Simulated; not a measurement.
# Br on Pt(100): change of the work function

Aim: the work function of Pt(100) at several coverages of Br (hollow site), and the dipole that each adsorbate carries.

Program: an electronic-structure code. Level of theory: plane-wave DFT, PBE, built-in PAW, in the first sound run; inputs show where later runs differ. Results are calculated unless marked as measured.

## Step 1: Set-up

The cell holds 4 atoms: 4 Pt. Cell: a = 2.772 Å, b = 2.772 Å, c = 23.880 Å, α = 90.0°, β = 90.0°, γ = 90.0°. Vacuum lies along c.

Coordinates:

```cif
data_structure
_symmetry_space_group_name_H-M 'P 1'
_symmetry_Int_Tables_number 1
_cell_length_a 2.7719
_cell_length_b 2.7719
_cell_length_c 23.8800
_cell_angle_alpha 90.000
_cell_angle_beta 90.000
_cell_angle_gamma 90.000
_cell_volume 183.47
loop_
_atom_site_label
_atom_site_type_symbol
_atom_site_fract_x
_atom_site_fract_y
_atom_site_fract_z
_atom_site_occupancy
Pt1 Pt 0.50000 0.50000 0.37688 1
Pt2 Pt 0.00000 0.00000 0.45896 1
Pt3 Pt 0.50000 0.50000 0.54104 1
Pt4 Pt 0.00000 0.00000 0.62312 1
```

## Step 2: The clean slab

The bare slab comes first, as the zero from which every change is counted. The two lowest layers are held at bulk places and the upper ones relax. The dipole correction removes the false field that a one-sided slab makes across the periodic vacuum, so each face gets a flat vacuum level of its own.

Contents of input.yaml:

```yaml
crystal:
  lattice:
    - [2.7718585823, 0.0, 0.0]
    - [0.0, 2.7718585823, 0.0]
    - [0.0, 0.0, 23.88]
  atoms:
    - { symbol: Pt, position: [0.5, 0.5, 0.3768844221] }
    - { symbol: Pt, position: [0.0, 0.0, 0.458961474] }
    - { symbol: Pt, position: [0.5, 0.5, 0.541038526] }
    - { symbol: Pt, position: [0.0, 0.0, 0.6231155779] }
kpoints:
  mp_grid: { grid: [11, 11, 1] }
hamiltonian:
  xc: pbe
scf:
  occupations: { method: fermi_dirac, width: 0.1 }
  convergence: { dr2_threshold: 1.0e-08 }
efield:
  axis: 3
  dipole_correction: true
  ramp_position: 0.97
  ramp_width: 0.06
relax:
  f_tol: 0.02
  max_steps: 60
  constraints: [{ sites: [0, 1] }]
output:
  write_potential: true
  write_density: true
  volumetric_format: npy
```

Command:

```console
$ dft run input.yaml --threads 4 --pin off --max-ram 12288MiB --backend cpu --events-out ev --progress --plain --runs-dir out
```

Numbers of over 12 decimals in the logs are rounded to 6 here.

The program printed:

```text
Engine: dft, x86_64-unknown-linux-gnu
Pseudopotentials: kind: paw
Pseudopotential: Pt, paw, valence charge 18, recommended cutoff 420 eV (normal), Pt.paw
Functional definition: PBE
  parameter kappa = 0.804
  parameter beta = 0.066725
  exchange = pbe_x(kappa = kappa, mu = beta*pi^2/3)
  correlation = pbe_c(beta = beta)
Crystal: 4 atoms, lattice volume = 183.475 Å³
Basis set: ecut = 420 eV, 3659 PW (Γ), exchange–correlation on 40×40×320 points (8 copies of the dense FFT grid, shifted against one another)
Bands: 44, of which v1, the nominal top of the filled ones, is band 36 counted from 1 (35 counted from 0)
Symmetry: 8 space group operations
k-points: 21 of 121
Non-local potential: Pt, projectors of the file, l = 0: 3, l = 1: 2, l = 2: 2, l = 3: 1
PAW form: soft (Blöchl's): semilocal exchange-correlation on the pseudo side does not see the compensation charge
PAW one-centre angular grid: Pt, 590 points (default); XC on 64 Gauss nodes
Initial density: superposition of atomic densities (neutral atoms: chi_scale 0, normalization atom), corrected by the library's trained network
Initial wavefunctions: pseudopotential atomic-orbital guess
Functional: x = pbe(κ = 0.804, μ = 0.219515), c = pbe(β = 0.066725)
SCF iter   1: F=—  HF=-50090.448892 eV  |F-HF|=—  |Δ(HF+E_count)|=         —  Δρ=7.64e-3  dr2=5.63e-1  ethr=1.77e-3  p=0.000 e·Å  D=1.88e-13 V/Å  ΔV_dip=-0.00 eV  dr2_dipole=2.03e-7  V_vac-E_F(+/−)=5.20/5.20 eV  ⟨swp⟩=8.1  Hψ=4193  notcnv=0  defer=7
efield: sawtooth ramp at fractional position 0.9700 (set: `efield.ramp_position`, or a place that a band, a saddle search or an elastic batch's reference lends), width 0.0600; the density the first Hamiltonian is built on has a dipole p = 0.000 e·Å; the dipole correction subtracts the counter field D = 1.88e-13 V/Å, which shifts the + side's vacuum level by -0.00 eV against the − side's; the planar-averaged density in the ramp window peaks in size at 3.8e-6 e/Å³
preconditioner: auto → LDOS  [metal: Δε(μ)=0.027 eV  Ē_g=7.419 eV  σ=0.100 eV  W_gap=0.07  n_scr=36 (ndim 8)  ℏωp=17.3 eV  f_vac=0.607  D(μ)=6.83/eV (n_scr^D=54)  β→1.0]
SCF iter   2: F=—  HF=-50090.434066 eV  |F-HF|=—  |Δ(HF+E_count)|=   1.48e-2  Δρ=5.14e-3  dr2=8.78e-2  ethr=7.81e-4  p=0.000 e·Å  D=7.48e-6 V/Å  ΔV_dip=-0.00 eV  dr2_dipole=1.28e-7  V_vac-E_F(+/−)=5.66/5.66 eV  ⟨swp⟩=2.5  Hψ=1298  notcnv=0  defer=18
SCF iter   3: F=—  HF=-50090.426782 eV  |F-HF|=—  |Δ(HF+E_count)|=   7.28e-3  Δρ=1.87e-3  dr2=6.56e-2  ethr=1.22e-4  p=-0.000 e·Å  D=-1.56e-6 V/Å  ΔV_dip=0.00 eV  dr2_dipole=2.74e-8  V_vac-E_F(+/−)=5.54/5.54 eV  ⟨swp⟩=2.0  Hψ=1450  notcnv=0  defer=18
SCF iter   4: F=—  HF=-50090.422574 eV  |F-HF|=—  |Δ(HF+E_count)|=   4.21e-3  Δρ=7.21e-4  dr2=1.55e-3  ethr=9.11e-5  p=-0.000 e·Å  D=-2.44e-7 V/Å  ΔV_dip=0.00 eV  dr2_dipole=2.46e-9  V_vac-E_F(+/−)=5.66/5.66 eV  ⟨swp⟩=2.1  Hψ=1146  notcnv=0  defer=18
SCF iter   5: F=—  HF=-50090.422663 eV  |F-HF|=—  |Δ(HF+E_count)|=   8.90e-5  Δρ=2.63e-4  dr2=1.27e-4  ethr=2.15e-6  p=0.000 e·Å  D=2.74e-7 V/Å  ΔV_dip=-0.00 eV  dr2_dipole=1.07e-10  V_vac-E_F(+/−)=5.64/5.64 eV  ⟨swp⟩=2.3  Hψ=1458  notcnv=0  defer=18
SCF iter   6: F=—  HF=-50090.422684 eV  |F-HF|=—  |Δ(HF+E_count)|=   2.16e-5  Δρ=6.53e-5  dr2=1.86e-5  ethr=1.76e-7  p=0.000 e·Å  D=1.34e-7 V/Å  ΔV_dip=-0.00 eV  dr2_dipole=6.95e-14  V_vac-E_F(+/−)=5.64/5.64 eV  ⟨swp⟩=2.1  Hψ=1387  notcnv=0  defer=18
SCF iter   7: F=—  HF=-50090.422707 eV  |F-HF|=—  |Δ(HF+E_count)|=   2.24e-5  Δρ=2.13e-5  dr2=6.24e-7  ethr=2.59e-8  p=0.000 e·Å  D=5.93e-8 V/Å  ΔV_dip=-0.00 eV  dr2_dipole=6.19e-12  V_vac-E_F(+/−)=5.64/5.64 eV  ⟨swp⟩=2.1  Hψ=1349  notcnv=0  defer=18
SCF iter   8: F=—  HF=-50090.422716 eV  |F-HF|=—  |Δ(HF+E_count)|=   9.52e-6  Δρ=5.49e-6  dr2=1.26e-7  ethr=8.66e-10  p=0.000 e·Å  D=2.51e-8 V/Å  ΔV_dip=-0.00 eV  dr2_dipole=7.04e-13  V_vac-E_F(+/−)=5.64/5.64 eV  ⟨swp⟩=2.8  Hψ=1696  notcnv=0  defer=18
SCF iter   9: F=-50090.422716 eV  HF=-50090.422716 eV  |F-HF|=6.92e-9  |Δ(HF+E_count)|=   4.65e-8  Δρ=1.32e-6  dr2=4.67e-9  ethr=1.39e-11  p=0.000 e·Å  D=9.68e-9 V/Å  ΔV_dip=-0.00 eV  dr2_dipole=1.25e-13  V_vac-E_F(+/−)=5.64/5.64 eV  ⟨swp⟩=8.6  Hψ=7131  notcnv=0
SCF 1 converged in 9 iterations: F = -50090.422716 eV  dr2 = 4.67e-9
  greatest PAW one-centre occupation: 1.000 electrons in one spin orbital (limit 2), on the Pt atom at site 1 (counted from 0), in its partial waves of l = 0
relax step   1: F+E_penalty+E_count = -50090.42271640 eV  Δ(F+E_penalty+E_count) = +0.000e0 eV  max|allowed force component| = 2.324e-1 eV/Å  Δτ_max = 0.0000 Å  (9 SCF iters, accepted)
Initial density: handed on by an earlier stage of this run
Initial wavefunctions: those handed on with the density
iter 1 solved again at ethr=1.18e-4 eV; its pass at ethr=3.10e-3 eV (dr2=8.51e-2 eV) is discarded
SCF iter   1: F=—  HF=-50090.430780 eV  |F-HF|=—  |Δ(HF+E_count)|=         —  Δρ=6.55e-3  dr2=1.01e-1  ethr=1.18e-4  p=0.000 e·Å  D=1.32e-7 V/Å  ΔV_dip=-0.00 eV  dr2_dipole=1.74e-2  V_vac-E_F(+/−)=5.67/5.67 eV  ⟨swp⟩=2.0  Hψ=3680  notcnv=0  defer=18
efield: sawtooth ramp at fractional position 0.9700 (set: `efield.ramp_position`, or a place that a band, a saddle search or an elastic batch's reference lends), width 0.0600; the density the first Hamiltonian is built on has a dipole p = 0.000 e·Å; the dipole correction subtracts the counter field D = 1.32e-7 V/Å, which shifts the + side's vacuum level by -0.00 eV against the − side's; the planar-averaged density in the ramp window peaks in size at 4.1e-7 e/Å³
eigensolver tolerance schedule calibrated: the retry pair's looser diagonalisation under-reported the residual by θ = 0.15 (0.11/decade); ethr = c·dr2/N_el runs at the constant in force after the calibration composes with the one it found (an armed cap, an earlier calibration), c = 8.6e-2
preconditioner: auto → LDOS  [metal: Δε(μ)=0.009 eV  Ē_g=7.434 eV  σ=0.100 eV  W_gap=0.02  n_scr=36 (ndim 8)  ℏωp=17.3 eV  f_vac=0.603  D(μ)=7.17/eV (n_scr^D=64)  β→1.0]
SCF iter   2: F=—  HF=-50090.429154 eV  |F-HF|=—  |Δ(HF+E_count)|=   1.63e-3  Δρ=2.81e-3  dr2=3.69e-2  ethr=1.18e-4  p=0.004 e·Å  D=4.03e-3 V/Å  ΔV_dip=-0.10 eV  dr2_dipole=6.92e-3  V_vac-E_F(+/−)=5.56/5.66 eV  ⟨swp⟩=2.0  Hψ=1573  notcnv=0  defer=18
SCF iter   3: F=—  HF=-50090.422929 eV  |F-HF|=—  |Δ(HF+E_count)|=   6.23e-3  Δρ=1.05e-3  dr2=5.54e-3  ethr=4.39e-5  p=-0.001 e·Å  D=-1.10e-3 V/Å  ΔV_dip=0.03 eV  dr2_dipole=5.26e-5  V_vac-E_F(+/−)=5.69/5.66 eV  ⟨swp⟩=2.2  Hψ=1571  notcnv=0  defer=18
[...]
SCF iter   9: F=—  HF=-50090.422167 eV  |F-HF|=—  |Δ(HF+E_count)|=   2.67e-7  Δρ=3.61e-6  dr2=5.90e-8  ethr=3.67e-10  p=-0.000 e·Å  D=-1.75e-4 V/Å  ΔV_dip=0.00 eV  dr2_dipole=1.55e-11  V_vac-E_F(+/−)=5.66/5.66 eV  ⟨swp⟩=2.1  Hψ=1306  notcnv=0  defer=18
SCF iter  10: F=—  HF=-50090.422167 eV  |F-HF|=—  |Δ(HF+E_count)|=   6.77e-8  Δρ=1.84e-6  dr2=1.95e-8  ethr=7.02e-11  p=-0.000 e·Å  D=-1.72e-4 V/Å  ΔV_dip=0.00 eV  dr2_dipole=4.40e-10  V_vac-E_F(+/−)=5.66/5.66 eV  ⟨swp⟩=1.9  Hψ=1181  notcnv=0  defer=18
SCF iter  11: F=-50090.422167 eV  HF=-50090.422167 eV  |F-HF|=1.62e-9  |Δ(HF+E_count)|=   1.48e-8  Δρ=7.57e-7  dr2=4.17e-9  ethr=1.19e-11  p=-0.000 e·Å  D=-1.71e-4 V/Å  ΔV_dip=0.00 eV  dr2_dipole=1.92e-12  V_vac-E_F(+/−)=5.66/5.66 eV  ⟨swp⟩=9.6  Hψ=6158  notcnv=0
SCF 2 converged in 11 iterations: F = -50090.422167 eV  dr2 = 4.17e-9
relax step   2: F+E_penalty+E_count = -50090.42216708 eV  Δ(F+E_penalty+E_count) = +5.493e-4 eV  max|allowed force component| = 1.978e-1 eV/Å  Δτ_max = 0.1037 Å  (11 SCF iters, rejected (line search))
SCF iter   1: F=—  HF=-50090.433344 eV  |F-HF|=—  |Δ(HF+E_count)|=         —  Δρ=3.81e-3  dr2=5.84e-2  ethr=4.24e-4  p=-0.000 e·Å  D=-1.71e-4 V/Å  ΔV_dip=0.00 eV  dr2_dipole=1.43e-2  V_vac-E_F(+/−)=5.64/5.63 eV  ⟨swp⟩=4.8  Hψ=2245  notcnv=0  defer=18
efield: sawtooth ramp at fractional position 0.9700 (set: `efield.ramp_position`, or a place that a band, a saddle search or an elastic batch's reference lends), width 0.0600; the density the first Hamiltonian is built on has a dipole p = -0.000 e·Å; the dipole correction subtracts the counter field D = -1.71e-4 V/Å, which shifts the + side's vacuum level by +0.00 eV against the − side's; the planar-averaged density in the ramp window peaks in size at 4.2e-7 e/Å³
preconditioner: auto → LDOS  [metal: Δε(μ)=0.027 eV  Ē_g=7.444 eV  σ=0.100 eV  W_gap=0.07  n_scr=36 (ndim 8)  ℏωp=17.3 eV  f_vac=0.605  D(μ)=7.00/eV (n_scr^D=62)  β→1.0]
SCF iter   2: F=—  HF=-50090.431022 eV  |F-HF|=—  |Δ(HF+E_count)|=   2.32e-3  Δρ=1.54e-3  dr2=1.03e-2  ethr=8.11e-5  p=-0.002 e·Å  D=-1.94e-3 V/Å  ΔV_dip=0.05 eV  dr2_dipole=1.85e-3  V_vac-E_F(+/−)=5.69/5.65 eV  ⟨swp⟩=2.0  Hψ=1544  notcnv=0  defer=18
SCF iter   3: F=—  HF=-50090.429597 eV  |F-HF|=—  |Δ(HF+E_count)|=   1.43e-3  Δρ=7.99e-4  dr2=3.53e-3  ethr=1.43e-5  p=0.001 e·Å  D=1.23e-3 V/Å  ΔV_dip=-0.03 eV  dr2_dipole=3.13e-5  V_vac-E_F(+/−)=5.61/5.64 eV  ⟨swp⟩=2.2  Hψ=1527  notcnv=0  defer=18
SCF iter   4: F=—  HF=-50090.429114 eV  |F-HF|=—  |Δ(HF+E_count)|=   4.83e-4  Δρ=3.02e-4  dr2=4.19e-4  ethr=4.90e-6  p=0.000 e·Å  D=4.36e-4 V/Å  ΔV_dip=-0.01 eV  dr2_dipole=1.66e-5  V_vac-E_F(+/−)=5.64/5.65 eV  ⟨swp⟩=2.1  Hψ=1232  notcnv=0  defer=18
SCF iter   5: F=—  HF=-50090.429048 eV  |F-HF|=—  |Δ(HF+E_count)|=   6.62e-5  Δρ=9.18e-5  dr2=7.67e-5  ethr=5.82e-7  p=0.000 e·Å  D=8.06e-5 V/Å  ΔV_dip=-0.00 eV  dr2_dipole=5.72e-7  V_vac-E_F(+/−)=5.64/5.65 eV  ⟨swp⟩=2.2  Hψ=1383  notcnv=0  defer=18
SCF iter   6: F=—  HF=-50090.429032 eV  |F-HF|=—  |Δ(HF+E_count)|=   1.54e-5  Δρ=3.21e-5  dr2=1.07e-5  ethr=1.06e-7  p=-0.000 e·Å  D=-5.62e-5 V/Å  ΔV_dip=0.00 eV  dr2_dipole=3.71e-8  V_vac-E_F(+/−)=5.65/5.65 eV  ⟨swp⟩=2.0  Hψ=1317  notcnv=0  defer=18
SCF iter   7: F=—  HF=-50090.429027 eV  |F-HF|=—  |Δ(HF+E_count)|=   5.15e-6  Δρ=1.56e-5  dr2=8.67e-7  ethr=1.49e-8  p=-0.000 e·Å  D=-7.33e-5 V/Å  ΔV_dip=0.00 eV  dr2_dipole=3.83e-10  V_vac-E_F(+/−)=5.65/5.65 eV  ⟨swp⟩=1.4  Hψ=936  notcnv=0  defer=18
SCF iter   8: F=—  HF=-50090.429032 eV  |F-HF|=—  |Δ(HF+E_count)|=   4.55e-6  Δρ=4.53e-6  dr2=6.61e-8  ethr=1.20e-9  p=-0.000 e·Å  D=-8.09e-5 V/Å  ΔV_dip=0.00 eV  dr2_dipole=1.86e-10  V_vac-E_F(+/−)=5.65/5.65 eV  ⟨swp⟩=2.0  Hψ=1369  notcnv=0  defer=18
SCF iter   9: F=—  HF=-50090.429032 eV  |F-HF|=—  |Δ(HF+E_count)|=   1.15e-7  Δρ=1.94e-6  dr2=1.72e-8  ethr=1.39e-11  p=-0.000 e·Å  D=-7.68e-5 V/Å  ΔV_dip=0.00 eV  dr2_dipole=1.55e-10  V_vac-E_F(+/−)=5.65/5.65 eV  ⟨swp⟩=10.1  Hψ=6667  notcnv=0
SCF iter  10: F=-50090.429032 eV  HF=-50090.429032 eV  |F-HF|=2.93e-9  |Δ(HF+E_count)|=   2.74e-8  Δρ=1.08e-6  dr2=4.61e-9  ethr=1.39e-11  p=-0.000 e·Å  D=-7.39e-5 V/Å  ΔV_dip=0.00 eV  dr2_dipole=3.62e-12  V_vac-E_F(+/−)=5.65/5.65 eV  ⟨swp⟩=9.4  Hψ=6152  notcnv=0
SCF 3 converged in 10 iterations: F = -50090.429032 eV  dr2 = 4.61e-9
relax step   3: F+E_penalty+E_count = -50090.42903199 eV  Δ(F+E_penalty+E_count) = -6.316e-3 eV  max|allowed force component| = 1.714e-2 eV/Å  Δτ_max = 0.0464 Å  (10 SCF iters, accepted)
NSCF: frozen V_eff on 21 k-points
the band table was solved once a step of the walk had ended and its energy, with any forces and stress, was formed, with the checks that follow a solve (5066 applications of the Hamiltonian). They found nothing against the state; the energy, forces and stress were not computed again (output.eigenvalues in the input reference)
WARN: The output density's exchange-correlation potential varies sharply where the density is thin. Do not read a vacuum level from v_tot or v_xc, or from such a field of the output density. On a cell that repeats whose density bears no net charge and no dipole along the vacuum's axis use v_es (v_loc + v_h of the components); under efield.dipole_correction with no amplitude use v_es + v_field, which holds any externa [...]
SCF converged after 10 iterations
Free energy (F): -50090.429032 eV
Harris-Foulkes:  -50090.429032 eV  (|F-HF|=2.93e-9)
Internal energy: -50090.203629 eV  (E = F + TS)
E sigma→0 (E₀):  -50090.316330 eV
Entropy (-TS):   -0.225403 eV (-56.351 meV/atom)
Fermi energy:    3.859681 eV
Dipole field:    D = -0.000077 V/Å  (p = -0.000078 e·Å, saw-weighted, corrected)
Work function:   Φ+ = 5.6472 eV   Φ− = 5.6454 eV
Levels:          The Fermi level and band energies are counted from a zero that moves with the ramp; work functions are not
--- Per-component energies (eV) ---
  E_band       = -1889.364597
  E_kinetic    = 2546.886275
  E_local      = -116657.119991  (includes V_loc(G=0)·N_el)
  E_nonlocal   = 801.008555
  E_hartree    = 56890.720523
  E_xc         = -1043.935505
  E_vxc        = -1206.864901  (∫ρ·V_xc dr)
  E_paw        = -37816.430333  (= ΣΔE_a)
  E_vpaw       = -1154.716463  (= ΣTr[D̂ρ^β])
  E_aug_tail   = 0.000803  (compensation charges beyond the density's cutoff)
  E_efield     = 0.000000  (sawtooth field / dipole correction)
  E_vefield    = 0.000118  (∫n·V_field dr)
  E_ewald      = 45188.666045
  E_smearing   = -0.225403  (= −TS)
  E_closure    = -0.000000  (closes the sum)
  Σ components = -50090.429032   (vs F -50090.429032, Δ=0.00e0)
--- Forces (eV/Å), atoms counted from 1 ---
  atom   1  Pt     0.00000000     0.00000000    -0.05154499
  atom   2  Pt     0.00000000     0.00000000     0.03404919
  atom   3  Pt     0.00000000     0.00000000     0.01713602
  atom   4  Pt     0.00000000     0.00000000     0.00034838
  max |Σ_I F_I| component: 1.14e-5 eV/Å
--- Band table (eV; the first three rows and the last of 21) ---
  k-point 0: bands = [... 32 lower, 3.1306, 3.2089, 3.2089, 3.8309, 4.0077, 4.1226, 4.1226, 4.1303, ... 4 higher]
  k-point 1: bands = [... 32 lower, 2.7026, 2.7277, 3.4875, 3.5424, 3.6289, 3.8812, 4.1895, 4.7900, ... 4 higher]
  k-point 2: bands = [... 32 lower, 2.4314, 2.4819, 3.3391, 3.3798, 3.5032, 3.8620, 4.1610, 5.7973, ... 4 higher]
  k-point 20: bands = [... 32 lower, 4.0945, 4.2427, 4.6812, 4.7772, 6.5819, 7.7308, 9.0363, 10.3194, ... 4 higher]
--- Relaxed structure (3 steps of the walk, 2 accepted, 0 SCFs on fresh bases) ---
  F+E_penalty+E_count = -50090.42903199 eV   max|allowed force component| = 1.714e-2 eV/Å
  atoms:
    - { symbol: Pt, position: [0.5, 0.5, 0.3768844221] }
    - { symbol: Pt, position: [0.0, 0.0, 0.458961474] }
    - { symbol: Pt, position: [0.5, 0.5, 0.542666] }
    - { symbol: Pt, position: [0, 0.0, 0.625060] }
```

Wall time 11 s (4 threads of Intel Xeon 6975P-C (Granite Rapids), shared host); peak memory 0.69 GiB; 39 s of CPU time.

Relaxation path:

| step | energy less that of the first step (eV) | largest force component (eV/Å) |
| --- | --- | --- |
| 1 | 0.0000 | 0.2324 |
| 2 | 0.0005 | 0.1978 |
| 3 | -0.0063 | 0.0171 |

Relaxation step 2 was tried and not accepted.

The run keeps the 8 symmetry operations that it works with, so distortions that break them were not tested.

The atoms that moved most (Å):

```
atom     dx     dy     dz  length
 Pt4  0.000  0.000  0.046   0.046
 Pt3  0.000  0.000  0.039   0.039
```

Final coordinates:

```xyz
4
Lattice="2.7719 0.0000 0.0000 0.0000 2.7719 0.0000 0.0000 0.0000 23.8800" Properties=species:S:1:pos:R:3
Pt    1.3859    1.3859    9.0000
Pt    0.0000    0.0000   10.9600
Pt    1.3859    1.3859   12.9589
Pt    0.0000    0.0000   14.9264
```

Numbers from this step:

- energy at zero smearing: -50090.3163 eV
- work function, upper face: 5.647 eV
- dipole along the normal: -7.76e-5 e·Å

Running mean over 1.96 Å of the planar mean; the ramp of the sawtooth is left out. Electron's electrostatic potential energy less the Fermi level against z:

```csv
z (Å),electron's electrostatic potential energy less the Fermi level (eV)
3,5.65
4,5.65
5,5.64
6,5.60
7,4.95
8,-3.04
9,-11.3
10,-12.0
11,-12.1
12,-11.8
13,-12.1
14,-11.9
15,-11.1
16,-2.09
17,5.08
18,5.61
19,5.65
20,5.65
```

The relaxation took 3 steps and lowered the energy by 0.0063 eV; the largest force on the free atoms ends at 0.017 eV/Å.

The work function of the upper face is 5.65 eV.

(Part 1 of 5 ends here.)

[Logs are printed without paths, hosts, clocks, repeated set-up lines and the standing remarks that a program may print on its own settings, such as how far it seeks lower states.]

[Hosts, paths, dates, database ids (printed as entryN), source tags and the programs' standing remarks are cut or masked in the printed files.]

[Maps of the electrostatic potential energy from the program leave out the sawtooth potential of an applied field or a dipole correction, so their vacuum need not be flat; planar profiles and work functions include it.]
